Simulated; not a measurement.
# TaO2 monolayer (1T): from the cell to its phonons, part 2 of 2

Wanted: vibrations and spectra of TaO2 monolayer (1T); the cell is already relaxed. After the zone centre comes a 6×6×1 q mesh on a 18×18×1 k mesh.

DFT PBE, scalar-relativistic, plane waves, PAW.

So far. Step 2 (Zone-centre response): Before it was imposed, the acoustic sum rule was missed by 4.0e-5 eV/Å². Small misses are needed for a sound result but don't prove that mesh and cutoff are converged. The lowest optical mode is real, 313 cm⁻¹.

## (3) The dispersion (continued)

Interpolated from a 6×6×1 q mesh. The phonon branches at the labelled points (cm⁻¹):

```csv
point,branch 1,branch 2,branch 3,branch 4,branch 5,branch 6,branch 7,branch 8,branch 9
Γ,0,0,0,313,313,316,316,568,594
halfway,-294,-106,32,263,270,288,322,493,542
M,-190,89,103,322,355,384,395,471,530
halfway,-102,-69,86,298,312,390,422,476,522
K,-16,-16,91,304,350,408,408,498,498
halfway,-280,-72,58,215,296,322,329,498,536
Γ,0,0,0,313,313,316,316,568,594
```

The phonon branches as a text plot (rows in cm⁻¹):

```
    575 |*******                                           ******
    537 |     ***********************          **************
    498 |       ******               ********************
    460 |             ***************
    422 |                       ******************
    384 |               *****************  **     **
    346 |           ***********       ****************
    308 |********************************************************
    270 |   **********                                **********
    232 |   **  **                             ***  **   ****
    194 |     **                                  **
    156 |
    117 |                   ***
     79 |               ****************************
     41 | ****  ********        **   ****           *******  ***
      3 |*******                    *                      ******
    -35 |   **        **                 ****            ****
    -73 |     ****                **    *  **************  **
   -111 |         ****            ******
   -149 |     **               ***           **
   -187 |                   ***                ***       **
   -225 |       **        **
   -264 |               **                        *******
   -302 |         ******
         Γ                   M           K                      Γ
```

Tetrahedra on a 24×24×1 mesh, mean over bins of 10 cm-1. Interpolated from a 6×6×1 q mesh. Table of phonon density of states by wavenumber; read off at these points:

```csv
wavenumber (cm⁻¹),phonon density of states (1/cm⁻¹/cell)
-315,0.00364
-295,0.00501
-265,0.00503
-245,0.0039
-215,0.00371
-195,0.00387
-165,0.00312
-145,0.00278
-115,0.0057
-95,0.00959
-65,0.0107
-45,0.00622
-15,0.00383
5,0.00366
25,0.0150
55,0.0101
75,0.0170
85,0.0328
105,5.1e-4
125,0
155,0
175,0
205,0.00319
225,0.00884
255,0.0129
275,0.0135
295,0.0256
315,0.0588
325,0.0299
345,0.0153
375,0.0156
385,0.0206
395,0.0163
425,0.0138
445,0
475,0.0331
495,0.0127
525,0.0313
535,0.0359
545,0.0144
575,0.00139
595,2.0e-4
```

The partial phonon density of states has structure finer than the step of the table below, so its rows give means over 50 cm⁻¹, whole bins alone (the curve runs from -329 to 622 cm⁻¹). Peaks (cm⁻¹: height): O 316.7: 0.0452, 382.5: 0.0178, 478.1: 0.0269, 531.9: 0.0291; Ta -286.9: 0.00443, -191.2: 0.00486, -83.7: 0.0165, 83.7: 0.0228, 316.7: 0.00496, 531.9: 0.00407.

Phonopy on the run's constants, 21x21x1 mesh, Gaussian sigma 6.8 cm-1. Interpolated from a 6×6×1 q mesh. Table of partial phonon density of states by wavenumber; means over each step; values in 1/cm⁻¹/cell:

```csv
wavenumber (cm⁻¹),O,Ta
-300,0.00173,0.00299
-250,0.00143,0.00299
-200,0.00106,0.00288
-150,5.8e-4,0.00204
-100,0.00144,0.00849
-50,9.5e-4,0.00678
0,5.5e-4,0.00356
50,0.00135,0.0116
100,5.6e-4,0.00890
150,5.1e-7,1.5e-7
200,0.00314,1.3e-4
250,0.0111,6.0e-4
300,0.0296,0.00329
350,0.0158,0.00148
400,0.0123,7.9e-4
450,0.00648,2.4e-4
500,0.0171,0.00151
550,0.0143,0.00159
```

Symmetry leaves 7 wavevectors to solve. The lowest mode among them, the acoustic zeros apart, lies at q = (0, 0.333, 0) and is imaginary, 318.7i cm⁻¹, so the energy falls along it.

## (4) Isotope substitution

An isotope changes the mass and not the force constants, so no new electronic calculation is needed; the shifts show which modes move this element.

The same force constants with the mass of O changed from 15.999 to 17.999 u (phonopy, no LO-TO term). Both lists are sorted by frequency; levels can cross, so a row need not hold one and the same mode. Modes under 3 cm⁻¹ are left out. Isotope shifts, by row:

```csv
q,rank,natural mass (cm⁻¹),changed mass (cm⁻¹)
0 0 0,4,313.2,298
0 0 0,5,313.2,298
0 0 0,6,316.4,298.3
0 0 0,7,316.4,298.3
0 0 0,8,568.3,535.8
0 0 0,9,593.7,565
0 0.1667 0,1,-171.8,-169.4
0 0.1667 0,2,-67.61,-67.11
0 0.1667 0,3,22.08,21.87
0 0.1667 0,4,213.5,202.7
0 0.1667 0,5,255.8,241.2
0 0.1667 0,6,284.9,270.3
0 0.1667 0,7,315.9,300.1
0 0.1667 0,8,524.6,498.2
0 0.1667 0,9,553.7,523.5
0 0.3333 0,1,-318.7,-311.4
0 0.3333 0,2,-69.53,-68.79
0 0.3333 0,3,49.17,48.87
0 0.3333 0,4,298.9,283.1
0 0.3333 0,5,305.5,290.9
0 0.3333 0,6,329.4,314.6
0 0.3333 0,7,340,320.8
0 0.3333 0,8,476.9,451.3
0 0.3333 0,9,535.5,509
0 -0.5 0,1,-189.6,-186.3
0 -0.5 0,2,88.85,88.46
0 -0.5 0,3,103.4,103
0 -0.5 0,4,321.6,306.6
0 -0.5 0,5,354.9,336
0 -0.5 0,6,383.6,361.6
0 -0.5 0,7,394.8,372.2
0 -0.5 0,8,470.9,443.9
0 -0.5 0,9,530.3,505.3
```

A mode of this element alone would shift by -5.72 %. The highest zone-centre frequency without the field goes from 593.7 to 565.0 cm⁻¹ (-4.8 %). The product of the frequency ratios over all optical modes at Γ is 0.722; the product rule, (m/m′)^(3k/2) (M′/M)^(3/2) with k = 2 such atoms and M the mass of the cell, gives 0.722.

## (5) Results

```json
{
 "space group (within 0.01 Å)": "P-3m1",
 "area per atom": "2.67 Å²",
 "electronic character": "no gap on this mesh",
 "highest optical mode at the zone centre (no LO-TO term)": "594 cm⁻¹",
 "lowest optical zone-centre mode": "313 cm⁻¹",
 "lowest mode on the q mesh (acoustic modes at Γ apart)": "-319 cm⁻¹",
 "highest frequency on the path or at a solved wavevector": "594 cm⁻¹",
 "imaginary modes on the 6×6×1 q mesh": "yes"
}
```

**Reading.** Modes are clearly imaginary (beyond 10i cm⁻¹) at 6 of the 7 irreducible wavevectors, most at q = (0, 0.333, 0) (318.7i cm⁻¹), so this structure is not a minimum of the energy. The optical modes at Γ span 313 to 594 cm⁻¹. The highest mode in this list at Γ, 593.7 cm⁻¹, is mostly motion of O (85 % of the kinetic energy). With no gap, or one that is small against the smearing, the frequencies hang on the k mesh and the smearing, most of all near Kohn anomalies. The phonon runs are without spin polarisation, although the cell has an odd electron count. In a sheet or slab the interpolated bending branch near Γ is rough, since the rotational sum rule isn't imposed. Spin-orbit coupling is left out, which can matter for the heavy elements here. A phonon run warned that its eigensolver left some bands unconverged in a pass. The starting cell was built on a prototype and not taken from a measurement. These are harmonic frequencies at zero temperature: anharmonic shifts, linewidths and thermal expansion are left out.

Run time: 8.3 min on 8 threads of Arm Neoverse V2, shared host (DFPT phonons, PBE, TaO2, 3 atoms, k-mesh 18×18×1, cutoff 420 eV, q-mesh 6×6×1).

[Logs are printed without paths, hosts, clocks, repeated set-up lines and the standing remarks that a program may print on its own settings, such as how far it seeks lower states.]

[Hosts, paths, dates, database ids (printed as entryN), source tags and the programs' standing remarks are cut or masked in the printed files.]
